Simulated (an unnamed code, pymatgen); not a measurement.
# Powder indexing, worked

Radiation: neutrons of λ = 1.1545 Å. One phase. Its formula is Cr2Mo. Its calculated density is 6.66 g/cm³.

Simulated with pymatgen: kinematic powder neutron diffraction, constant wavelength, bound coherent scattering lengths of natural elements, Lorentz factor 1/(sin² θ cos θ), nuclear scattering alone; no thermal factor. Listed are lines of intensity 2 or more between 1° and 140°.

```csv
2θ (°),I
19.709,39.9
32.459,100.0
38.261,34.1
46.563,26.1
51.026,20.7
57.905,73.2
61.787,20.4
67.969,28.9
71.547,24.9
77.356,49.2
80.776,10.8
86.407,14.6
89.766,19.6
95.368,81.5
98.751,27.7
104.465,9.8
107.961,9.0
113.954,58.7
117.684,21.3
124.210,41.0
128.375,29.4
135.927,46.5
```

Q: What are the crystal system, the lattice parameters and the possible space groups?

Take 1/d² = (2 sin θ/λ)² for each line. The values are whole multiples N of one number, 0.029302 Å⁻², so the metric is cubic with N = h² + k² + l².

| 2θ (°) | 1/d² (Å⁻²) | N | hkl | a = d√N (Å) |
| --- | --- | --- | --- | --- |
| 19.709 | 0.08790 | 3 | 111 | 5.8419 |
| 32.459 | 0.23442 | 8 | 220 | 5.8418 |
| 38.261 | 0.32231 | 11 | 311 | 5.8419 |
| 46.563 | 0.46883 | 16 | 400 | 5.8419 |
| 51.026 | 0.55674 | 19 | 331 | 5.8418 |
| 57.905 | 0.70326 | 24 | 422 | 5.8418 |
| 61.787 | 0.79115 | 27 | 511, 333 | 5.8419 |
| 67.969 | 0.93766 | 32 | 440 | 5.8419 |
| 71.547 | 1.02557 | 35 | 531 | 5.8419 |
| 77.356 | 1.17207 | 40 | 620 | 5.8419 |
| 80.776 | 1.26000 | 43 | 533 | 5.8418 |
| 86.407 | 1.40649 | 48 | 444 | 5.8419 |
| 89.766 | 1.49439 | 51 | 551, 711 | 5.8419 |
| 95.368 | 1.64090 | 56 | 642 | 5.8419 |
| 98.751 | 1.72881 | 59 | 731, 553 | 5.8419 |
| 104.465 | 1.87533 | 64 | 800 | 5.8419 |
| 107.961 | 1.96324 | 67 | 733 | 5.8419 |
| 113.954 | 2.10974 | 72 | 822, 660 | 5.8419 |
| 117.684 | 2.19766 | 75 | 751, 555 | 5.8419 |
| 124.210 | 2.34416 | 80 | 840 | 5.8419 |
| 128.375 | 2.43205 | 83 | 753, 911 | 5.8419 |
| 135.927 | 2.57858 | 88 | 664 | 5.8419 |

Cell: a = 5.8419 Å; volume 199.4 Å³.

All indices obey h, k, l all odd or all even, so the lattice is face-centred (F). The space group sets no further condition on zones or rows. Absences alone leave F23, Fm-3, F432, F-43m and Fm-3m; intensities must choose among them. The listed lines don't settle it: they also obey conditions that the true group lacks (for one, 0kl: k+l=4n), since the lines that break them are weak, overlapped or out of range. Groups such as Fd-3, Fd-3m and F4_132, each with conditions of its own, can't be excluded from this list.

Z = ρV/(1.6605 M) = 6.66 × 199.4/(1.6605 × 199.93) = 4.00, so Z = 4.

The structure behind the pattern is Cr2Mo in Fm-3m (no. 225):

```
site  atom    x    y    z
  4a    Mo    0    0    0
  8c    Cr  1/4  1/4  3/4
```

The structure is made up (other elements in a known structure type) and was relaxed with DFT (PBE) in that symmetry; it need not be stable.

What the underlying runs cost (Cr2Mo), all on 4 threads of Arm Neoverse V1, shared host:

| program | run | level | atoms | k-mesh | cutoff | wall time |
| --- | --- | --- | --- | --- | --- | --- |
| pymatgen | neutron powder pattern | – | – | – | – | 1.4 s |
| unnamed code | cell relaxation | PBE, spin-polarised | 3 | 8×8×8 | 420 eV | 7.5 s |

[Logs are printed without paths, hosts, clocks, repeated set-up lines and the standing remarks that a program may print on its own settings, such as how far it seeks lower states.]

[A formula made up here can match a known compound.]
